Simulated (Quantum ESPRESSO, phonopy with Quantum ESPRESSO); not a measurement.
## KNa (Pm-3m): linear response and finite displacements

Do displaced supercells give the phonons of KNa (Pm-3m) that linear response gives?

Main program and level: Quantum ESPRESSO 7.5; DFT LDA, scalar-relativistic, plane waves, PseudoDojo norm-conserving pseudopotentials.

Most raw output is cut from this account.

The structure was built from a prototype and need not be the compound's stable phase.

## (1) Starting point

Symmetry: Pm-3m, No. 221, cubic system. Conventional cell: a = 4.696 Å, b = 4.696 Å, c = 4.696 Å, α = 90.00°, β = 90.00°, γ = 90.00°. K has 8 Na at 4.07 Å nearest. Na has 8 K at 4.07 Å nearest. Farther neighbours are not listed.

## (2) A probe with smearing

Before anything dear is run, a loose run with smearing shows whether this is a metal and how far the cell is from rest.

File probe.in:

```
&control
   calculation = 'scf'
   prefix = 'x'
   outdir = './tmp'
   pseudo_dir = './pseudo'
   tprnfor = .true.
   tstress = .true.
   verbosity = 'high'
/
&system
   ibrav = 1
   celldm(1) = 8.8739212
   nat = 2
   ntyp = 2
   ecutwfc = 76.0
   occupations = 'smearing'
   smearing = 'gaussian'
   degauss = 0.01
/
&electrons
   conv_thr = 1.0d-07
   mixing_beta = 0.7
   electron_maxstep = 100
/
ATOMIC_SPECIES
 K      39.0983  K.upf
 Na     22.9898  Na.upf
ATOMIC_POSITIONS crystal
 K      0.000000000   0.000000000   0.000000000
 Na     0.500000000   0.500000000   0.500000000
K_POINTS automatic
 4 4 4 0 0 0
```

Command:

```sh
$ OMP_NUM_THREADS=1 mpirun -n 4 pw.x -nk 4 -in probe.in > probe.out
```

Elapsed: 3.5 s, on 4 MPI ranks of Arm Neoverse V2, shared host; 14 s of CPU time.

This step gave:

```yaml
volume_per_atom: 51.77 Å³
pressure: -0.51 GPa
gap_on_the_k_mesh: 0 eV
```

No gap opens on this mesh, so smearing is kept; the start stands at -0.51 GPa.

## (3) Relaxation

Frequencies change by per cents with a per cent of volume, so the structure is first brought to rest at this level of theory.

File relax.in:

```
&control
   calculation = 'vc-relax'
   prefix = 'x'
   outdir = './tmp'
   pseudo_dir = './pseudo'
   tprnfor = .true.
   tstress = .true.
   forc_conv_thr = 2.0d-05
   etot_conv_thr = 1.0d-07
   nstep = 40
/
&system
   ibrav = 1
   celldm(1) = 8.8739212
   nat = 2
   ntyp = 2
   ecutwfc = 76.0
   occupations = 'smearing'
   smearing = 'mv'
   degauss = 0.02
/
&electrons
   conv_thr = 1.0d-11
   mixing_beta = 0.7
   electron_maxstep = 100
/
&ions
/
&cell
   press_conv_thr = 0.2
/
ATOMIC_SPECIES
 K      39.0983  K.upf
 Na     22.9898  Na.upf
ATOMIC_POSITIONS crystal
 K      0.000000000   0.000000000   0.000000000
 Na     0.500000000   0.500000000   0.500000000
K_POINTS automatic
 8 8 8 0 0 0
```

Command:

```sh
$ OMP_NUM_THREADS=1 mpirun -n 4 pw.x -nk 4 -in relax.in > relax.out
```

Wall time 74 s (4 MPI ranks); 4.9 min of CPU time.

Relaxation path:

```
step  energy less that of the first step (eV)  largest force (eV/Å)  pressure (GPa)  volume (Å³)
   1                                   0.0000                0.0000           -0.57       103.55
   2                                  -0.0010                0.0000           -0.55       103.25
   3                                  -0.0025                0.0000           -0.52       102.80
   4                                  -0.0046                0.0000           -0.48       102.13
   5                                  -0.0075                0.0000           -0.42       101.13
   6                                  -0.0109                0.0000           -0.33        99.64
   7                                  -0.0144                0.0000           -0.18        97.44
   8                                  -0.0159                0.0000            0.00        94.78
   9                                  -0.0159                0.0000            0.00        94.80
  10                                  -0.0122                0.0000           -0.12        94.80
```

```
conventional cell, symmetrised  before  after  change
                         a (Å)   4.696  4.560  -2.9 %
                         b (Å)   4.696  4.560  -2.9 %
                         c (Å)   4.696  4.560  -2.9 %
              volume (Å³/atom)   51.77  47.40  -8.4 %
```

The relaxed structure:

```
K Na
1.0
     4.55974    0.00000    0.00000
     0.00000    4.55974    0.00000
     0.00000    0.00000    4.55974
K Na
1 1
Direct
  0.00000 0.00000 0.00000
  0.50000 0.50000 0.50000
```

The last row of the table of steps is pw.x's closing run on a basis chosen anew for the final cell, so its energy can jump.

This step gave:

* volume per atom: 47.40 Å³
* pressure: -0.1170 GPa

The volume changes by -8.4 % from the cell with which this run began.

## (4) Relaxation

A variable-cell run keeps the plane waves of its start, so its end shows a stress on a fresh basis; a second run from that cell removes it.

Changes to relax.in since step 3:

```diff
@@ -13,3 +13,3 @@
    ibrav = 1
-   celldm(1) = 8.8739212
+   celldm(1) = 8.616669
    nat = 2
```

Elapsed: 55 s, on 4 MPI ranks.

Relaxation path:

| step | energy less that of the first step (eV) | largest force (eV/Å) | pressure (GPa) | volume (Å³) |
| --- | --- | --- | --- | --- |
| 1 | 0.0000 | 0.0000 | -0.12 | 94.80 |
| 2 | 0.0000 | 0.0000 | -0.11 | 94.75 |
| 3 | -0.0001 | 0.0000 | -0.10 | 94.66 |
| 4 | -0.0002 | 0.0000 | -0.09 | 94.53 |
| 5 | -0.0003 | 0.0000 | -0.08 | 94.34 |
| 6 | -0.0004 | 0.0000 | -0.05 | 94.06 |
| 7 | -0.0005 | 0.0000 | -0.01 | 93.63 |
| 8 | -0.0005 | 0.0000 | 0.00 | 93.49 |
| 9 | -0.0005 | 0.0000 | 0.00 | 93.49 |
| 10 | 0.0006 | 0.0000 | -0.03 | 93.49 |

```
conventional cell, symmetrised  before  after  change
                         a (Å)   4.560  4.539  -0.5 %
                         b (Å)   4.560  4.539  -0.5 %
                         c (Å)   4.560  4.539  -0.5 %
              volume (Å³/atom)   47.40  46.74  -1.4 %
```

The relaxed structure:

```xyz
2
Lattice="4.5386 0.0000 0.0000 0.0000 4.5386 0.0000 0.0000 0.0000 4.5386" Properties=species:S:1:pos:R:3 pbc="T T T"
K     0.0000    0.0000    0.0000
Na    2.2693    2.2693    2.2693
```

Numbers from this step:

* volume per atom: 46.74 Å³
* pressure: -0.03 GPa

The volume changes by -1.4 % from the cell with which this run began.

## (5) Self-consistent run for the response

Perturbation theory inherits every error of the wavefunctions, so the threshold is set near the limit of the arithmetic. Smearing stays on, as the first look found no gap above 0.3 eV.

File scf.in:

```
&control
   calculation = 'scf'
   prefix = 'x'
   outdir = './tmp'
   pseudo_dir = './pseudo'
   tprnfor = .true.
   tstress = .true.
/
&system
   ibrav = 1
   celldm(1) = 8.57665594
   nat = 2
   ntyp = 2
   ecutwfc = 76.0
   occupations = 'smearing'
   smearing = 'mv'
   degauss = 0.02
/
&electrons
   conv_thr = 1.0d-12
   mixing_beta = 0.7
   electron_maxstep = 100
/
ATOMIC_SPECIES
 K      39.0983  K.upf
 Na     22.9898  Na.upf
ATOMIC_POSITIONS crystal
 K      0.000000000   0.000000000   0.000000000
 Na     0.500000000   0.500000000   0.500000000
K_POINTS automatic
 8 8 8 0 0 0
```

Command:

```sh
$ OMP_NUM_THREADS=1 mpirun -n 4 pw.x -nk 4 -in scf.in > scf.out
```

Wall time 10 s (4 MPI ranks); 41 s of CPU time.

The cell stands at -0.03 GPa, close enough for phonons.

## (6) Phonons on a q mesh

Linear response treats each wavevector in the unit cell, with no supercell; the 2×2×2 mesh fixes the range of the force constants to be had.

File ph.in:

```
phonons
&inputph
   prefix = 'x'
   outdir = './tmp'
   fildyn = 'x.dyn'
   tr2_ph = 1.0d-18
   alpha_mix(1) = 0.4
   nmix_ph = 8
   ldisp = .true.
   nq1 = 2
   nq2 = 2
   nq3 = 2
/
```

Command:

```sh
$ OMP_NUM_THREADS=1 mpirun -n 4 ph.x -nk 4 -in ph.in > ph.out
```

Wall time 13 min (4 MPI ranks).

Read from the output:

* largest acoustic frequency at the zone centre before the sum rule: 20.24 cm⁻¹
* highest optical zone-centre mode (no LO-TO term): 108.4 cm⁻¹
* lowest optical zone-centre mode: 108.4 cm⁻¹
* lowest mode on the q mesh (acoustic ones at the zone centre apart): 28.24 cm⁻¹

Frequencies (cm⁻¹) at each irreducible wavevector; negative means imaginary. Frequencies by wavevector:

| q (fractions) | star | mode 1 | mode 2 | mode 3 | mode 4 | mode 5 | mode 6 |
| --- | --- | --- | --- | --- | --- | --- | --- |
| 0 0 0 | 1 | 20.24 | 20.24 | 20.24 | 108.4 | 108.4 | 108.4 |
| 0 0 -0.5 | 3 | 60.56 | 60.56 | 79.2 | 80.99 | 90.8 | 90.8 |
| 0 -0.5 -0.5 | 3 | 28.24 | 28.24 | 56.01 | 93.81 | 110.8 | 110.8 |
| -0.5 -0.5 -0.5 | 1 | 82.75 | 82.75 | 82.75 | 85.91 | 85.91 | 85.91 |

The acoustic modes at Γ come out as far as 20.2 cm⁻¹ from zero, where they should vanish, a sizeable error of basis and grid.

## (7) Fourier transform to real space

The dynamical matrices of the mesh are Fourier-transformed to force constants in real space.

File q2r.in:

```
&input
   fildyn = 'x.dyn'
   zasr = 'simple'
   flfrc = 'x.fc'
/
```

Command:

```sh
$ q2r.x < q2r.in > q2r.out
```

Elapsed: 0.48 s, on 1 thread.

## (8) Interpolated phonon bands

From the force constants any wavevector is cheap; points of the mesh come back as solved, but for the sum rule and, in polar crystals, the LO-TO term at Γ; the rest is interpolation.

File matdyn.in:

```
&input
   asr = 'simple'
   flfrc = 'x.fc'
   flfrq = 'x.freq'
   flvec = 'x.modes'
   q_in_band_form = .true.
   q_in_cryst_coord = .true.
/
8
  0.0000000   0.0000000   0.0000000  12  ! GAMMA
  0.0000000   0.5000000   0.0000000  12  ! X
  0.5000000   0.5000000   0.0000000  12  ! M
  0.0000000   0.0000000   0.0000000  12  ! GAMMA
  0.5000000   0.5000000   0.5000000  12  ! R
  0.0000000   0.5000000   0.0000000   1  ! X
  0.5000000   0.5000000   0.5000000  12  ! R
  0.5000000   0.5000000   0.0000000   1  ! M
```

Command:

```sh
$ matdyn.x -in matdyn.in > matdyn.out
```

The job ended after 0.47 s (1 thread).

Numbers from this step:

- lowest frequency on the path: 0 cm⁻¹
- mean frequency: 74.7 cm⁻¹
- Debye temperature (second moment): 147 K
- logarithmic mean frequency: 69.1 cm⁻¹

Matdyn.x, sum rule simple. Phonon branches along the path, in cm⁻¹:

```
    point  branch 1  branch 2  branch 3  branch 4  branch 5  branch 6
        Γ         0         0         0       105       105       105
  halfway        37        37        44        97        97        97
        X        60        60        72        81        84        84
  halfway        33        48        58        86        96       102
        M        12        12        56        87       108       108
  halfway        11        47        72        78        93       106
        Γ         0         0         0       105       105       105
  halfway        42        42        59        89        98        98
        R        75        75        75        86        86        86
  halfway        34        51        72        80        96       103
        X        60        60        72        81        84        84
jump to R        75        75        75        86        86        86
  halfway        46        46        72        82       102       102
        M        12        12        56        87       108       108
```

Lowest modes at the softest wavevector of the mesh; phase exp(i q.(R + tau)). The modes at q = (0.000, 0.500, 0.500) (shares of kinetic energy by element, %):

```
mode  frequency (cm⁻¹)  K %  Na %
   1              28.2   48    52
   2              28.2   48    52
   3              56.0  100     0
   4              93.8    0   100
   5             110.8   52    48
   6             110.8   52    48
```

Displacements in mode 1 (28.2 cm⁻¹), the largest set to 1, in the home cell:
```
K1   0.00 -0.73  0.00
Na2  0.00  0.00 -1.00
```

Displacements in mode 3 (56.0 cm⁻¹), the largest set to 1, in the home cell:
```
K1  1.00 0.00 0.00
Na2 0.00 0.00 0.00
```

Force constants by pair (phonopy on the run's constants); pairs near half the supercell's span include their periodic images. Pair force constants, by row:

```csv
atom,neighbour,distance (Å),third of the trace (eV/Å²),along the pair's line (eV/Å²)
K1,itself,0,0.7599,–
K1,Na,3.931,-0.0762,-0.2342
K1,K,4.539,-0.0737,-0.2312
K1,K,6.419,0.0251,0.0346
Na2,itself,0,0.6143,–
Na2,K,3.931,-0.0762,-0.2342
Na2,Na,4.539,0.0089,0.0725
Na2,Na,6.419,-0.0067,-0.0107
```

Harmonic mean-square displacement, third of the trace. Mean-square displacements:

| T (K) | K1 U_eq (Å²) | Na2 U_eq (Å²) |
| --- | --- | --- |
| 0 | 0.0076 | 0.01067 |
| 100 | 0.02524 | 0.03089 |
| 300 | 0.07303 | 0.0881 |
| 600 | 0.1455 | 0.1753 |

Mode patterns, pair constants, displacements and means over the zone were worked out by phonopy from the force constants of q2r.x.

All branches are real along the path.

## (9) Sums over the zone

Sums over the zone need many more wavevectors than were solved, so the interpolation is sampled on a dense mesh.

File matdyn.in:

```
&input
   asr = 'simple'
   flfrc = 'x.fc'
   dos = .true.
   fldos = 'x.dos'
   nk1 = 10
   nk2 = 10
   nk3 = 10
   deltaE = 0.3
/
```

Command:

```sh
$ matdyn.x -in matdyn.in > matdyn.out
```

Wall time 1.2 s (1 thread).

This step gave:

```yaml
share_of_modes_beyond_3i_cm_minus1_on_the_dense_interpolated_mesh: 0
zero_point_energy_per_atom: 13.15 meV
heat_capacity_at_300_k: 24.67 J/(mol atoms K)
vibrational_entropy_at_300_k: 54.48 J/(mol atoms K)
```

The phonon density of states has structure finer than the step of the table below, so its rows give means over 5 cm⁻¹, whole bins alone (the curve runs from 0 to 109 cm⁻¹). Peaks (cm⁻¹: height): total 49.2: 0.0863, 61.8: 0.0832, 86.4: 0.200, 103.8: 0.222; K 49.2: 0.0507, 61.8: 0.0613, 86.4: 0.0343, 103.8: 0.106; Na 49.2: 0.0357, 86.4: 0.165, 103.8: 0.115.

Tetrahedra. Phonon density of states against wavenumber; means over each step; values in 1/cm⁻¹/cell:

| wavenumber (cm⁻¹) | total | K | Na |
| --- | --- | --- | --- |
| 5 | 5.1e-4 | 3.2e-4 | 2.0e-4 |
| 10 | 0.00307 | 0.00188 | 0.00119 |
| 15 | 0.0128 | 0.00705 | 0.00571 |
| 20 | 0.0313 | 0.0165 | 0.0148 |
| 25 | 0.0383 | 0.0200 | 0.0183 |
| 30 | 0.0472 | 0.0249 | 0.0223 |
| 35 | 0.0508 | 0.0271 | 0.0237 |
| 40 | 0.0423 | 0.0231 | 0.0192 |
| 45 | 0.0481 | 0.0271 | 0.0210 |
| 50 | 0.0758 | 0.0446 | 0.0312 |
| 55 | 0.0522 | 0.0349 | 0.0172 |
| 60 | 0.0716 | 0.0561 | 0.0155 |
| 65 | 0.0740 | 0.0550 | 0.0190 |
| 70 | 0.0395 | 0.0298 | 0.00974 |
| 75 | 0.0118 | 0.00735 | 0.00449 |
| 80 | 0.0401 | 0.00698 | 0.0331 |
| 85 | 0.138 | 0.0266 | 0.112 |
| 90 | 0.0636 | 0.0199 | 0.0436 |
| 95 | 0.0977 | 0.0414 | 0.0563 |
| 100 | 0.123 | 0.0603 | 0.0631 |
| 105 | 0.134 | 0.0674 | 0.0667 |

Harmonic thermodynamic functions per atom, summed over the density of states scaled to three modes an atom; melting is ignored. Thermodynamic functions:

| T (K) | F_vib (meV/atom) | S (J/mol-atom/K) | C_V (J/mol-atom/K) |
| --- | --- | --- | --- |
| 0 | 13.15 | 0 | 0 |
| 50 | 10.35 | 13.89 | 17.59 |
| 100 | -0.81 | 28.12 | 22.67 |
| 200 | -39.34 | 44.53 | 24.34 |
| 300 | -90.98 | 54.48 | 24.67 |
| 400 | -151.3 | 61.59 | 24.79 |
| 500 | -218.1 | 67.13 | 24.84 |
| 600 | -290.1 | 71.67 | 24.88 |
| 700 | -366.4 | 75.5 | 24.89 |
| 800 | -446.4 | 78.83 | 24.91 |
| 900 | -529.7 | 81.76 | 24.91 |
| 1000 | -615.8 | 84.39 | 24.92 |

At 300 K the heat capacity has reached 99 % of the Dulong-Petit value.

## (10) Modes with the sum rule

A rigid shift of the crystal must cost nothing, but grids and finite bases break this; the acoustic sum rule is imposed before the matrix is diagonalised again.

File dynmat.in:

```
&input
   fildyn = 'x.dyn1'
   asr = 'simple'
   fileig = 'dynmat.eig'
/
```

Command:

```sh
$ dynmat.x -in dynmat.in > dynmat.out
```

Elapsed: 0.47 s, on 1 thread.

Numbers from this step:

```yaml
highest_optical_zone_centre_mode_no_lo_to_term: 104.8 cm⁻¹
lowest_optical_zone_centre_mode: 104.8 cm⁻¹
```

Unit eigenvectors of the mass-weighted matrix after the sum rule; no LO-TO term. The modes at Γ (shares of kinetic energy by element, %):

| mode | frequency (cm⁻¹) | symmetry | K % | Na % |
| --- | --- | --- | --- | --- |
| 1 | 0.0 | acoustic | 63 | 37 |
| 2 | 0.0 | acoustic | 63 | 37 |
| 3 | 0.0 | acoustic | 63 | 37 |
| 4 | 104.8 | T1u | 37 | 63 |
| 5 | 104.8 | T1u | 37 | 63 |
| 6 | 104.8 | T1u | 37 | 63 |

Displacements in mode 5 (104.8 cm⁻¹), the largest set to 1:
```
K1   0.00  0.00 -0.59
Na2  0.00  0.00  1.00
```

The rule also moves an optical mode by 3.6 cm⁻¹.

## (11) Sum rules set otherwise (asr crystal)

The rule can be imposed in more than one way; the choices should agree where the raw error is small.

File dynmat.in:

```
&input
   fildyn = 'x.dyn1'
   asr = 'crystal'
   fileig = 'dynmat.eig'
/
```

Command:

```sh
$ dynmat.x -in dynmat.in > dynmat.out
```

Wall time 0.47 s (1 thread).

Read from the output:

* highest optical zone-centre mode (no LO-TO term): 107.0 cm⁻¹
* lowest optical zone-centre mode: 107.0 cm⁻¹

Zone-centre frequencies as printed; negative means imaginary. Modes:

```
mode  frequency (cm⁻¹)
   1                 0
   2                 0
   3                 0
   4               107
   5               107
   6               107
```

Against the first rule no mode moves by more than 2.3 cm⁻¹.

## (12) Sum rules set otherwise (asr no)

Without the rule the raw error of the acoustic modes shows.

File dynmat.in:

```
&input
   fildyn = 'x.dyn1'
   asr = 'no'
   fileig = 'dynmat.eig'
/
```

Command:

```sh
$ dynmat.x -in dynmat.in > dynmat.out
```

Elapsed: 0.47 s, on 1 thread.

Read from the output:

| Item | Value |
| --- | --- |
| highest optical zone-centre mode (no LO-TO term) | 108.4 cm⁻¹ |
| lowest optical zone-centre mode | 108.4 cm⁻¹ |

Zone-centre frequencies as printed; negative means imaginary. Modes:

| mode | frequency (cm⁻¹) |
| --- | --- |
| 1 | 20.24 |
| 2 | 20.24 |
| 3 | 20.24 |
| 4 | 108.4 |
| 5 | 108.4 |
| 6 | 108.4 |

Against the first rule no mode moves by more than 20.3 cm⁻¹.

## (13) The dispersion under another sum rule (asr no)

The sum rule corrects the force constants themselves, so it can shift branches at any wavevector, low ones most.

File matdyn.in:

```
&input
   asr = 'no'
   flfrc = 'x.fc'
   flfrq = 'x.freq'
   flvec = 'x.modes'
   q_in_band_form = .true.
   q_in_cryst_coord = .true.
/
8
  0.0000000   0.0000000   0.0000000   8  ! GAMMA
  0.0000000   0.5000000   0.0000000   8  ! X
  0.5000000   0.5000000   0.0000000   8  ! M
  0.0000000   0.0000000   0.0000000   8  ! GAMMA
  0.5000000   0.5000000   0.5000000   8  ! R
  0.0000000   0.5000000   0.0000000   1  ! X
  0.5000000   0.5000000   0.5000000   8  ! R
  0.5000000   0.5000000   0.0000000   1  ! M
```

Command:

```sh
$ matdyn.x -in matdyn.in > matdyn.out
```

Run time: 0.48 s. Hardware: 1 thread.

Read from the output:

| Item | Value |
| --- | --- |
| lowest frequency on the path | 20.24 cm⁻¹ |

Matdyn.x, sum rule no. The phonon branches at the labelled points (cm⁻¹):

```
    point  branch 1  branch 2  branch 3  branch 4  branch 5  branch 6
        Γ        20        20        20       108       108       108
  halfway        41        41        49       100       102       102
        X        61        61        79        81        91        91
  halfway        41        54        58        92        99       105
        M        28        28        56        94       111       111
  halfway        25        49        72        85        98       109
        Γ        20        20        20       108       108       108
  halfway        48        48        62        94       102       102
        R        83        83        83        86        86        86
  halfway        42        56        72        87       100       106
        X        61        61        79        81        91        91
jump to R        83        83        83        86        86        86
  halfway        53        53        72        88       104       104
        M        28        28        56        94       111       111
```

At the labelled points the branches move by no more than 20.3 cm⁻¹.

## (14) A changed mass

Force constants don't depend on the masses, so an isotope effect costs no new response.

File matdyn.in:

```
&input
   asr = 'simple'
   flfrc = 'x.fc'
   flfrq = 'x.freq'
   flvec = 'x.modes'
   q_in_band_form = .true.
   q_in_cryst_coord = .true.
   amass(1) = 39.098
   amass(2) = 45.98
/
8
  0.0000000   0.0000000   0.0000000   8  ! GAMMA
  0.0000000   0.5000000   0.0000000   8  ! X
  0.5000000   0.5000000   0.0000000   8  ! M
  0.0000000   0.0000000   0.0000000   8  ! GAMMA
  0.5000000   0.5000000   0.5000000   8  ! R
  0.0000000   0.5000000   0.0000000   1  ! X
  0.5000000   0.5000000   0.5000000   8  ! R
  0.5000000   0.5000000   0.0000000   1  ! M
```

Command:

```sh
$ matdyn.x -in matdyn.in > matdyn.out
```

Run time: 0.47 s. Hardware: 1 thread.

Numbers from this step:

| Item | Value |
| --- | --- |
| lowest frequency on the path | 0 cm⁻¹ |

Matdyn.x, sum rule simple. The phonon branches at the labelled points (cm⁻¹):

| point | branch 1 | branch 2 | branch 3 | branch 4 | branch 5 | branch 6 |
| --- | --- | --- | --- | --- | --- | --- |
| Γ | 0 | 0 | 0 | 87 | 87 | 87 |
| halfway | 32 | 32 | 36 | 80 | 80 | 84 |
| X | 50 | 60 | 60 | 60 | 60 | 81 |
| halfway | 27 | 38 | 58 | 61 | 84 | 91 |
| M | 10 | 10 | 56 | 62 | 96 | 96 |
| halfway | 9 | 42 | 55 | 73 | 74 | 91 |
| Γ | 0 | 0 | 0 | 87 | 87 | 87 |
| halfway | 35 | 35 | 48 | 78 | 84 | 84 |
| R | 53 | 53 | 53 | 86 | 86 | 86 |
| halfway | 28 | 40 | 56 | 72 | 84 | 92 |
| X | 50 | 60 | 60 | 60 | 60 | 81 |
| jump to R | 53 | 53 | 53 | 86 | 86 | 86 |
| halfway | 36 | 36 | 58 | 72 | 92 | 92 |
| M | 10 | 10 | 56 | 62 | 96 | 96 |

The top of the path falls from 108 to 96 cm⁻¹, a ratio of 0.89; a mode of that atom alone would give 0.71.

(Part 1 of 2 ends here.)

[Host names and launcher messages were left out of these logs when they were recorded.]

[Logs are printed without paths, hosts, clocks, repeated set-up lines and the standing remarks that a program may print on its own settings, such as how far it seeks lower states.]

[Hosts, paths, dates, database ids (printed as entryN), source tags and the programs' standing remarks are cut or masked in the printed files.]
